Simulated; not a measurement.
A series of runs on HfS2 (1T monolayer).

The cell holds 3 atoms: 1 Hf and 2 S. Cell: a = 3.656 Å, b = 3.656 Å, c = 29.000 Å, α = 90.0°, β = 90.0°, γ = 120.0°. Vacuum lies along c.

```xyz
3
Lattice="3.6556 0.0000 0.0000 -1.8278 3.1659 0.0000 0.0000 0.0000 29.0000" Properties=species:S:1:pos:R:3
Hf    0.0000    0.0000   14.5000
S     0.0000    2.1106   15.9442
S     1.8278    1.0553   13.0558
```

The structure was relaxed with PBE. The runs that relaxed it are not among those shown. Spin-orbit coupling is left out unless a run names it. PAW set soft_2, made with PBE.

G0W0 on PBE, 6×6×1 mesh, default PAW files, bands and screening cutoff raised together. Program: an electronic-structure code.

| run | 1000 / bands | G0W0 gap (eV) |
| --- | --- | --- |
| 1634 bands, 165 eV | 0.612 | 2.623 |
| 427 bands, 66 eV | 2.342 | 2.484 |
| 163 bands, 33 eV | 6.135 | 2.431 |

Question: Fit the values against 1000 / bands by a straight line and predict the withheld run, 898 bands, 110 eV (1000 / bands = 1.114). How good is the prediction?

Least squares: the means are x = 3.03 and y = 2.512 eV; Σ(x − x̄)(y − ȳ) = -0.5007 and Σ(x − x̄)² = 15.96, so the slope is -0.03137.

G0W0: 2.607 −0.0314 x eV, with an r.m.s. residual of 0.036 eV. It predicts 2.572 eV; the run gave 2.573 eV, a miss of +0.001 eV, 1 % of the range of the series. The miss is well under the scatter of the fit, which is partly luck.

With all rows in place the slope between neighbours lies between -0.09834 and -0.01393, so the series is no line and its intercept is not to be trusted; the two rows nearest to it give 2.683 eV.

Limits: not at the basis limit; coarse mesh for a sheet; no spin-orbit coupling.

Measured cost of this study's runs, whether or not they are used above (G0W0, PBE, HfS2, 3 atoms, k-mesh 6×6×1, cutoff 420 eV, contour deformation), all on 1 × NVIDIA H100 80GB HBM3 (shared by up to 6 runs) with 3 threads of AMD EPYC 7R13 (Zen 3), shared host:

| empty bands | screening cutoff | wall time |
| --- | --- | --- |
| 879 | 110 eV | 91 s |
| 408 | 66 eV | 42 s |
| 144 | 33 eV | 16 s |
| 1615 | 165 eV | 2.3 min |

[Paths, hosts, dates, memory and timing lines, banners, echoed tables and standing remarks are left out of the program output.]

[Logs are printed without paths, hosts, clocks, repeated set-up lines and the standing remarks that a program may print on its own settings, such as how far it seeks lower states.]

[Runs of the session that timed out or met a known fault of the program may be left out.]

[Cells called generated may have been cut or substituted from an entry of the Crystallography Open Database or the Materials Project.]

[Hosts, paths, dates, database ids (printed as entryN), source tags and the programs' standing remarks are cut or masked in the printed files.]
